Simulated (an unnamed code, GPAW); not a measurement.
**Graphene, current along zigzag, 1 cells wide; one C replaced by Co: transmission at several levels**

Wanted: the zero-bias transmission of graphene, current along zigzag, 1 cells wide; one C replaced by Co on a ladder of levels, with run times.

Main program and level: GPAW 26.7.0 and the unnamed code; unnamed-code plane waves; Landauer transmission by layers, zero bias; PAW set soft_1, in the first sound run; inputs show where later runs differ.

## 1. The structure

The cell holds 48 atoms: 47 C and 1 Co. Its edges and angles: a = 4.261 Å, b = 12.000 Å, c = 29.520 Å, α = 90.0°, β = 90.0°, γ = 90.0°. Regions: left lead, 20 atoms (20 C); channel, 8 atoms (7 C and 1 Co); right lead, 20 atoms (20 C). Vacuum lies along b. The structure is stacked along c, and the current runs across the ab planes.

## 2. Plane-wave reference (PBE)

Plane waves give the reference curve, free of the bias of atom-centred orbitals.

Input file input.yaml:

```yaml
crystal:
  lattice:
    - [4.2608449866, 0.0, 0.0]
    - [0.0, 12.0, 0.0]
    - [0.0, 0.0, 29.52]
  atoms:
    - { symbol: C, position: [0.0, 0.5, 0.0208333333] }
    - { symbol: C, position: [0.333333333, 0.5, 0.0208333333] }
    - { symbol: C, position: [0.5, 0.5, 0.0625] }
    - { symbol: C, position: [0.833333333, 0.5, 0.0625] }
    - { symbol: C, position: [0.0, 0.5, 0.1041666667] }
    - { symbol: C, position: [0.333333333, 0.5, 0.1041666667] }
    - { symbol: C, position: [0.5, 0.5, 0.1458333333] }
    - { symbol: C, position: [0.833333333, 0.5, 0.1458333333] }
    - { symbol: C, position: [0.0, 0.5, 0.1875] }
    - { symbol: C, position: [0.333333333, 0.5, 0.1875] }
    - { symbol: C, position: [0.5, 0.5, 0.2291666667] }
    - { symbol: C, position: [0.833333333, 0.5, 0.2291666667] }
    - { symbol: C, position: [0.0, 0.5, 0.2708333333] }
    - { symbol: C, position: [0.333333333, 0.5, 0.2708333333] }
    - { symbol: C, position: [0.5, 0.5, 0.3125] }
    - { symbol: C, position: [0.833333333, 0.5, 0.3125] }
    - { symbol: C, position: [0.0, 0.5, 0.3541666667] }
    - { symbol: C, position: [0.333333333, 0.5, 0.3541666667] }
    - { symbol: C, position: [0.5, 0.5, 0.3958333333] }
    - { symbol: C, position: [0.833333333, 0.5, 0.3958333333] }
    - { symbol: C, position: [0.0, 0.5, 0.4375] }
    - { symbol: C, position: [0.333333333, 0.5, 0.4375] }
    - { symbol: C, position: [0.5, 0.5, 0.4791666667] }
    - { symbol: C, position: [0.833333333, 0.5, 0.4791666667] }
    - { symbol: Co, position: [0.0, 0.5, 0.5208333333], spin: 2.0 }
    - { symbol: C, position: [0.333333333, 0.5, 0.5208333333] }
    - { symbol: C, position: [0.5, 0.5, 0.5625] }
    - { symbol: C, position: [0.833333333, 0.5, 0.5625], spin: 0.5 }
    - { symbol: C, position: [0.0, 0.5, 0.6041666667] }
    - { symbol: C, position: [0.333333333, 0.5, 0.6041666667] }
    - { symbol: C, position: [0.5, 0.5, 0.6458333333] }
    - { symbol: C, position: [0.833333333, 0.5, 0.6458333333] }
    - { symbol: C, position: [0.0, 0.5, 0.6875] }
    - { symbol: C, position: [0.333333333, 0.5, 0.6875] }
    - { symbol: C, position: [0.5, 0.5, 0.7291666667] }
    - { symbol: C, position: [0.833333333, 0.5, 0.7291666667] }
    - { symbol: C, position: [0.0, 0.5, 0.7708333333] }
    - { symbol: C, position: [0.333333333, 0.5, 0.7708333333] }
    - { symbol: C, position: [0.5, 0.5, 0.8125] }
    - { symbol: C, position: [0.833333333, 0.5, 0.8125] }
    - { symbol: C, position: [0.0, 0.5, 0.8541666667] }
    - { symbol: C, position: [0.333333333, 0.5, 0.8541666667] }
    - { symbol: C, position: [0.5, 0.5, 0.8958333333] }
    - { symbol: C, position: [0.833333333, 0.5, 0.8958333333] }
    - { symbol: C, position: [0.0, 0.5, 0.9375] }
    - { symbol: C, position: [0.333333333, 0.5, 0.9375] }
    - { symbol: C, position: [0.5, 0.5, 0.9791666667] }
    - { symbol: C, position: [0.833333333, 0.5, 0.9791666667] }
magnetization:
  spin_polarized: true
kpoints:
  mp_grid: { grid: [10, 1, 2] }
hamiltonian:
  xc: pbe
  pseudopotentials: { kind: paw, paw: { folder: soft_1 } }
scf:
  occupations: { method: fermi_dirac, width: 0.1 }
output:
  transmission: { leads: [[0, 4]], e_range: [-1.5, 1.5], de: 0.075, kmesh: [27, 1] }
  write_potential: true
  write_density: true
  volumetric_format: npy
```

The run is started by

```console
$ dft run input.yaml --threads 4 --pin off --max-ram 12288MiB --backend cpu --events-out ev --progress --plain --runs-dir out
```

Numbers of over 12 decimals in the logs are rounded to 6 here.

Output:

```text
Engine: dft, aarch64-unknown-linux-gnu
Pseudopotentials: kind: paw
Pseudopotential: C, paw, valence charge 4, recommended cutoff 420 eV (normal), soft_1/C.paw
Pseudopotential: Co, paw, valence charge 17, recommended cutoff 420 eV (normal), soft_1/Co.paw
Functional definition: PBE
  parameter kappa = 0.804
  parameter beta = 0.066725
  exchange = pbe_x(kappa = kappa, mu = beta*pi^2/3)
  correlation = pbe_c(beta = beta)
Crystal: 48 atoms, lattice volume = 1509.362 Å³
Basis set: ecut = 420 eV, 29469 PW (Γ)
Bands: 152, of which v1, the nominal top of the filled ones, is band 103 counted from 1 (102 counted from 0)
Symmetry: 2 space group operations
Space group: Pm (ITA 6), of the structure as read, at distance tolerance 1.1e-4 Å
Magnetic group: BNS 6.18 (UNI 25), of the structure as read, at distance tolerance 1.1e-4 Å
k-points: 12 of 20 (time reversal used)
Non-local potential: C, projectors of the file, l = 0: 2, l = 1: 2, l = 2: 1
Non-local potential: Co, projectors of the file, l = 0: 3, l = 1: 2, l = 2: 3, l = 3: 1
PAW form: soft (Blöchl's): semilocal exchange-correlation on the pseudo side does not see the compensation charge
PAW one-centre angular grid: C, 110 points (default); XC on 64 Gauss nodes
PAW one-centre angular grid: Co, 590 points (default); XC on 64 Gauss nodes
Initial density: superposition of atomic densities (neutral atoms: chi_scale 0, normalization atom)
Starting moments: Σ|m| = 2.5 μB on 2 of 48 sites
Initial wavefunctions: pseudopotential atomic-orbital guess
Functional: x = pbe(κ = 0.804, μ = 0.219515), c = pbe(β = 0.066725)
SCF iter   1: F=—  HF=-16924.320832 eV  |F-HF|=—  |Δ(HF+E_count)|=         —  Δρ=4.43e-2 (↑4.43e-2 ↓3.60e-2)  dr2=8.52e1  dr2_m=2.49e0  M=0.975 μB ∫|m|=1.101 μB  β_m=0.30  ethr=3.10e-3  ⟨swp⟩=7.6  Hψ=19478  notcnv=0  defer=654
Mixer restart at iter 1: flushing history
preconditioner: auto → LDOS  [metal: Δε(μ)=0.080 eV  Ē_g=15.763 eV  σ=0.100 eV  W_gap=0.19  n_scr=202 (ndim 8)  ℏωp=13.4 eV  f_vac=0.650  D(μ)=4.77/eV (n_scr^D=16)]
spin=Collinear: LDOS preconditioning applied to the charge; magnetization (m = ρ↑ − ρ↓) channel mixes plain (no charge-response kernel on spin).
SCF iter   2: F=—  HF=-16909.064175 eV  |F-HF|=—  |Δ(HF+E_count)|=    1.53e1  Δρ=3.02e-2 (↑3.02e-2 ↓2.29e-2)  dr2=2.97e1  dr2_m=2.84e0  M=0.482 μB ∫|m|=0.572 μB  β_m=0.54  ethr=3.10e-3  ⟨swp⟩=3.8  Hψ=7459  notcnv=0  defer=751
SCF iter   3: F=—  HF=-16906.556557 eV  |F-HF|=—  |Δ(HF+E_count)|=    2.51e0  Δρ=7.19e-3 (↑7.19e-3 ↓3.74e-3)  dr2=8.28e-1  dr2_m=2.69e-1  M=0.035 μB ∫|m|=0.095 μB  β_m=0.62  ethr=3.10e-3  ⟨swp⟩=6.5  Hψ=9090  notcnv=0  defer=766
SCF iter   4: F=—  HF=-16906.818936 eV  |F-HF|=—  |Δ(HF+E_count)|=   2.62e-1  Δρ=3.52e-3 (↑1.38e-3 ↓3.52e-3)  dr2=1.72e-1  dr2_m=2.90e-2  M=0.009 μB ∫|m|=0.037 μB  β_m=0.68  ethr=4.04e-4  ⟨swp⟩=4.1  Hψ=6000  notcnv=0  defer=790
SCF iter   5: F=—  HF=-16906.873633 eV  |F-HF|=—  |Δ(HF+E_count)|=   5.47e-2  Δρ=1.31e-3 (↑1.31e-3 ↓3.63e-4)  dr2=1.66e-2  dr2_m=5.83e-3  M=0.003 μB ∫|m|=0.017 μB  β_m=0.60  ethr=8.41e-5  ⟨swp⟩=3.2  Hψ=6719  notcnv=0  defer=801
SCF iter   6: F=—  HF=-16906.873844 eV  |F-HF|=—  |Δ(HF+E_count)|=   2.11e-4  Δρ=5.45e-4 (↑1.41e-4 ↓5.45e-4)  dr2=5.58e-3  dr2_m=7.18e-4  M=0.001 μB ∫|m|=0.009 μB  β_m=0.71  ethr=8.10e-6  ⟨swp⟩=2.0  Hψ=6391  notcnv=0  defer=799
SCF iter   7: F=—  HF=-16906.875985 eV  |F-HF|=—  |Δ(HF+E_count)|=   2.14e-3  Δρ=1.71e-4 (↑6.74e-5 ↓1.71e-4)  dr2=6.16e-4  dr2_m=1.19e-4  M=0.000 μB ∫|m|=0.004 μB  β_m=0.64  ethr=2.72e-6  ⟨swp⟩=2.0  Hψ=5048  notcnv=0  defer=800
SCF iter   8: F=—  HF=-16906.876005 eV  |F-HF|=—  |Δ(HF+E_count)|=   1.98e-5  Δρ=5.06e-5 (↑3.70e-5 ↓5.06e-5)  dr2=2.64e-5  dr2_m=2.32e-5  M=0.000 μB ∫|m|=0.002 μB  β_m=0.65  ethr=3.00e-7  ⟨swp⟩=2.0  Hψ=5666  notcnv=0  defer=799
SCF iter   9: F=—  HF=-16906.876027 eV  |F-HF|=—  |Δ(HF+E_count)|=   2.19e-5  Δρ=1.63e-5 (↑1.63e-5 ↓1.42e-5)  dr2=2.32e-6  dr2_m=2.59e-6  M=-0.000 μB ∫|m|=0.001 μB  β_m=0.72  ethr=1.29e-8  ⟨swp⟩=2.3  Hψ=5841  notcnv=0  defer=799
SCF iter  10: F=—  HF=-16906.876039 eV  |F-HF|=—  |Δ(HF+E_count)|=   1.23e-5  Δρ=4.20e-6 (↑4.20e-6 ↓4.03e-6)  dr2=1.00e-6  dr2_m=1.43e-8  M=-0.000 μB ∫|m|=0.000 μB  β_m=0.63  ethr=1.13e-9  ⟨swp⟩=2.5  Hψ=6140  notcnv=0  defer=799
SCF iter  11: F=—  HF=-16906.876040 eV  |F-HF|=—  |Δ(HF+E_count)|=   3.13e-7  Δρ=1.25e-6 (↑1.25e-6 ↓1.02e-6)  dr2=4.80e-8  dr2_m=3.15e-9  M=-0.000 μB ∫|m|=0.000 μB  β_m=0.70  ethr=4.88e-10  ⟨swp⟩=2.0  Hψ=5735  notcnv=0  defer=799
SCF iter  12: F=—  HF=-16906.876040 eV  |F-HF|=—  |Δ(HF+E_count)|=   8.37e-8  Δρ=3.62e-7 (↑3.62e-7 ↓3.16e-7)  dr2=4.94e-9  dr2_m=6.52e-10  M=-0.000 μB ∫|m|=0.000 μB  β_m=0.68  ethr=2.34e-11  ⟨swp⟩=2.0  Hψ=5694  notcnv=0  defer=799
SCF iter  13: F=-16906.876040 eV  HF=-16906.876040 eV  |F-HF|=1.30e-9  |Δ(HF+E_count)|=   7.88e-9  Δρ=2.63e-7 (↑2.63e-7 ↓1.95e-7)  dr2=2.82e-9  dr2_m=1.73e-10  M=-0.000 μB ∫|m|=0.000 μB  ethr=2.41e-12  ⟨swp⟩=36.0  Hψ=37837  notcnv=0
SCF 1 converged in 13 iterations: F = -16906.876040 eV  dr2 = 2.82e-9
  greatest PAW one-centre occupation: 1.005 electrons in one spin orbital (limit 2), on the Co atom at site 24 (counted from 0), in its partial waves of l = 1
WARN: the starting moments were not kept: the SCF closed with an absolute magnetisation of 5.4e-5 μB, where they sum to 2.5 μB in size (2 sites). That is at most 0.1 of that sum. Measured as dr2_m measures the in/out step, that magnetisation stands 9.6e-11 eV from none, at or under the dr2_threshold of 1.0e-7 eV: it is no larger than a step whose dr2_m would equal this threshold. The system may hold no moment; this S [...]
transmission: 112 of 1064 steps passed
transmission: 218 of 1064 steps passed
[...]
transmission: 1064 of 1064 steps passed
WARN: The output density's exchange-correlation potential varies sharply where the density is thin. Do not read a vacuum level from v_tot or v_xc, or from such a field of the output density. On a cell that repeats whose density bears no net charge and no dipole along the vacuum's axis use v_es (v_loc + v_h of the components); under efield.dipole_correction with no amplitude use v_es + v_field, which holds any externa [...]
SCF converged after 13 iterations
Magnetization: -0.0000 μB (102.5000 up, 102.5000 down)
Absolute magnetization: 0.0001 μB (∫|ρ↑−ρ↓|, with the PAW one-centre terms)
Spin contamination: 0.0000 ħ² per cell (⟨S²⟩ above its minimum at these occupations)
Per-site moments (μB) at R_I (Å): [(-4.365247573469563e-8, 0.585866), (4.943976277117591e-8, 0.585866), (-1.3384540126850536e-7, 0.585866), (1.2968655700248945e-7, 0.585866), (-2.4096742179451705e-7, 0.585866), (2.6079641368536444e-7, 0.585866), (-3.750902878647609e-7, 0.585866), (3.6854930644536227e-7, 0.585866), (-4.804480739691221e-7, 0.585866), (4.840974635073959e-7, 0.585866), (-5.736048717920411e-7, 0.585866),  [...]
Free energy (F): -16906.876040 eV
Harris-Foulkes:  -16906.876040 eV  (|F-HF|=1.30e-9)
Internal energy: -16906.807869 eV  (E = F + TS)
E sigma→0 (E₀):  -16906.841954 eV
Entropy (-TS):   -0.068171 eV (-1.420 meV/atom)
Fermi energy:    -1.177661 eV
--- Per-component energies (eV) ---
  E_band       = -2540.866357
  E_kinetic    = 4483.957378
  E_local      = -55180.668461  (includes V_loc(G=0)·N_el)
  E_nonlocal   = 1564.676760
  E_hartree    = 25191.850198
  E_xc         = -2305.034805
  E_vxc        = -2843.809085  (∫ρ·V_xc dr)
  E_paw        = -6291.251183  (= ΣΔE_a)
  E_vpaw       = -948.728307  (= ΣTr[D̂ρ^β])
  E_aug_tail   = 0.000756  (compensation charges beyond the density's cutoff)
  E_ewald      = 15629.661489
  E_smearing   = -0.068171  (= −TS)
  E_closure    = -0.000000  (closes the sum)
  Σ components = -16906.876040   (vs F -16906.876040, Δ=0.00e0)
--- Band table (eV; the first three rows and the last of 24) ---
  k-point 0 ↑: bands = [... 99 lower, -1.8135, -1.5820, -1.0510, -0.8790, -0.6722, -0.4630, -0.0358, 0.0569, ... 45 higher]
  k-point 1 ↑: bands = [... 99 lower, -1.6327, -1.4863, -1.2405, -1.0508, -0.4917, -0.3548, -0.1182, 0.1545, ... 45 higher]
  k-point 2 ↑: bands = [... 99 lower, -2.1346, -2.1094, -1.5119, -0.8402, -0.1359, -0.1173, 0.3407, 0.4811, ... 45 higher]
  k-point 11 ↓: bands = [... 99 lower, -3.1186, -2.5194, -2.4981, -2.0106, 0.0568, 0.5179, 0.8058, 0.8291, ... 45 higher]
--- Transmission ---
  basis      : 451 plane waves across, 38 finite elements along
  points     : 14, standing for a mesh of 27 x 1
  energies   : 41 from -1.500000 to 1.500000 eV about the Fermi level, 0.075000 eV apart; the leads are filled to 0.000000 eV, and channels, transmission and decay are at -0.000000 eV
  crystal 0  : C4, at the sites [0, 4], period 2.4600 Å, over 27.06 Å; its Hamiltonian steps by up to 14.2 meV
    offset         : up to 0.0000 Å between an atom of the period and one for which it stands
    channels       : 7.407407e-2 up, 7.407407e-2 down
    conductance    : none, the energies end too early or step too widely for 300 K: set another output.transmission.e_range or a lower de, or, where they end at an eighth of basis.ecutwfc, a higher one
    slowest decay  : 0.0513 /Å at (0.0370, 0.0000)
  junction   : crystal 0 to crystal 0, 1.76 to 28.82 Å
    transmission   : 4.890118e-2 up, 4.890136e-2 down
    conductance    : none, the energies end too early or step too widely for 300 K: set another output.transmission.e_range or a lower de, or, where they end at an eighth of basis.ecutwfc, a higher one
```

The job ended after 39 min (4 threads of Arm Neoverse V1, shared host; peak memory 7.7 GiB; 2.4 h of CPU time).

This step gave:

* free energy: -16906.8760 eV
* smearing term TS: 0.06817 eV
* symmetry operations: 2
* lead level: 0 eV from the Fermi level
* transmission at the Fermi level, spin up: 0.04890
* transmission at the Fermi level, spin down: 0.04890
* lead channels, spin up: 0.07407
* lead channels, spin down: 0.07407
* step of the potential along the lead: 14.2 meV
* offset of the lead: 0 Å
* slowest decay of the lead: 0.0513 Å⁻¹

Each spin. Table of transmission, zone mean by energy, zero at the Fermi level:

```
energy (eV)  T, spin up  T, spin down
      -1.50       0.419         0.419
      -1.43       0.418         0.418
      -1.27       0.352         0.352
      -1.20       0.350         0.350
      -1.05       0.289         0.289
      -0.97       0.281         0.281
      -0.90       0.274         0.274
      -0.75       0.210         0.210
      -0.68       0.207         0.207
      -0.60       0.196         0.196
      -0.45       0.132         0.132
      -0.38       0.129         0.129
      -0.23      0.0704        0.0704
      -0.15      0.0481        0.0481
      -0.07      0.0485        0.0485
       0.00      0.0489        0.0489
       0.07      0.0486        0.0486
       0.15      0.0499        0.0499
       0.23      0.0502        0.0502
       0.38      0.0507        0.0507
       0.45      0.0929        0.0929
       0.60       0.127         0.127
       0.68       0.138         0.138
       0.75       0.164         0.164
       0.90       0.198         0.198
       0.97       0.219         0.219
       1.05       0.239         0.239
       1.20       0.279         0.279
       1.27       0.300         0.300
       1.43       0.344         0.344
       1.50       0.367         0.367
```

Each spin. Table of open channels, zone mean by energy, zero at the Fermi level:

```
energy (eV)  channels, spin up  channels, spin down
      -1.50              0.815                0.815
      -1.43              0.815                0.815
      -1.35              0.815                0.815
      -1.27              0.667                0.667
      -1.20              0.667                0.667
      -1.12              0.667                0.667
      -1.05              0.667                0.667
      -0.90              0.519                0.519
      -0.82              0.519                0.519
      -0.75              0.370                0.370
      -0.68              0.370                0.370
      -0.60              0.370                0.370
      -0.53              0.370                0.370
      -0.45              0.222                0.222
      -0.38              0.222                0.222
      -0.30              0.222                0.222
      -0.23              0.222                0.222
      -0.15             0.0741               0.0741
      -0.07             0.0741               0.0741
       0.00             0.0741               0.0741
       0.07             0.0741               0.0741
       0.15             0.0741               0.0741
       0.23             0.0741               0.0741
       0.30             0.0741               0.0741
       0.38             0.0741               0.0741
       0.45              0.222                0.222
       0.53              0.222                0.222
       0.60              0.222                0.222
       0.68              0.370                0.370
       0.75              0.370                0.370
       0.82              0.370                0.370
       0.90              0.370                0.370
       1.05              0.519                0.519
       1.12              0.519                0.519
       1.20              0.667                0.667
       1.27              0.667                0.667
       1.35              0.815                0.815
       1.43              0.815                0.815
       1.50              0.963                0.963
```

At -0.0000 eV from the Fermi level; k in fractions of b1, b2; points that symmetry leaves. k resolved, by row:

```
spin       k1  k2   weight  t_junction_0  channels_crystal_0
  up        0   0  0.03704          1.32                   2
  up  0.03704   0  0.07407             0                   0
  up  0.07407   0  0.07407             0                   0
  up   0.1111   0  0.07407             0                   0
  up   0.1481   0  0.07407             0                   0
  up   0.1852   0  0.07407             0                   0
  up   0.2222   0  0.07407             0                   0
  up   0.2593   0  0.07407             0                   0
  up   0.2963   0  0.07407             0                   0
  up   0.3333   0  0.07407             0                   0
  up   0.3704   0  0.07407             0                   0
  up   0.4074   0  0.07407             0                   0
  up   0.4444   0  0.07407             0                   0
  up   0.4815   0  0.07407             0                   0
  dn        0   0  0.03704          1.32                   2
  dn  0.03704   0  0.07407             0                   0
  dn  0.07407   0  0.07407             0                   0
  dn   0.1111   0  0.07407             0                   0
  dn   0.1481   0  0.07407             0                   0
  dn   0.1852   0  0.07407             0                   0
  dn   0.2222   0  0.07407             0                   0
  dn   0.2593   0  0.07407             0                   0
  dn   0.2963   0  0.07407             0                   0
  dn   0.3333   0  0.07407             0                   0
  dn   0.3704   0  0.07407             0                   0
  dn   0.4074   0  0.07407             0                   0
  dn   0.4444   0  0.07407             0                   0
  dn   0.4815   0  0.07407             0                   0
```

Crystal 0, spin up, k parallel (0, 0); distinct values, listed up to 1.5 1/Å. Im kz of the slowest decaying states against energy, zero at the Fermi level:

```
energy (eV)  decay 1 (Å⁻¹)  decay 2 (Å⁻¹)  decay 3 (Å⁻¹)  decay 4 (Å⁻¹)
      -1.50          0.327          0.468          0.470           1.13
      -1.27          0.346          0.473          0.499           1.10
      -1.05          0.363          0.476          0.528           1.07
      -0.82          0.378          0.478          0.555           1.05
      -0.68          0.387          0.480          0.572           1.03
      -0.45          0.400          0.481          0.596          0.996
      -0.23          0.411          0.482          0.619          0.966
       0.00          0.421          0.482          0.641          0.934
       0.23          0.430          0.482          0.663          0.900
       0.45          0.437          0.482          0.684          0.865
       0.68          0.444          0.480          0.705          0.828
       0.82          0.448          0.479          0.720          0.801
       1.05          0.453          0.478          0.751          0.867
       1.27          0.458          0.475          0.740          0.802
       1.50          0.462          0.472          0.705          0.719
```

Crystal 0, spin up, k parallel (0, 0). Re kz of states that move upwards against energy, zero at the Fermi level:

```
energy (eV)  channel 1 (Å⁻¹)  channel 2 (Å⁻¹)
      -1.50            -1.11            0.488
      -1.35            -1.08            0.532
      -1.20            -1.06            0.574
      -1.05            -1.04            0.612
      -0.90            -1.01            0.648
      -0.75           -0.992            0.683
      -0.68           -0.980            0.700
      -0.53           -0.956            0.732
      -0.38           -0.931            0.763
      -0.23           -0.906            0.792
      -0.07           -0.880            0.821
       0.00           -0.867            0.835
       0.07           -0.854            0.849
       0.23           -0.826            0.876
       0.38           -0.797            0.902
       0.53           -0.766            0.928
       0.68           -0.733            0.953
       0.75           -0.715            0.965
       0.90           -0.678            0.990
       1.05           -0.636             1.01
       1.20           -0.588             1.04
       1.35           -0.530             1.06
       1.50           -0.455             1.08
```

(Continued in part 2 of 4.)

[Logs are printed without paths, hosts, clocks, repeated set-up lines and the standing remarks that a program may print on its own settings, such as how far it seeks lower states.]

[Hosts, paths, dates, database ids (printed as entryN), source tags and the programs' standing remarks are cut or masked in the printed files.]
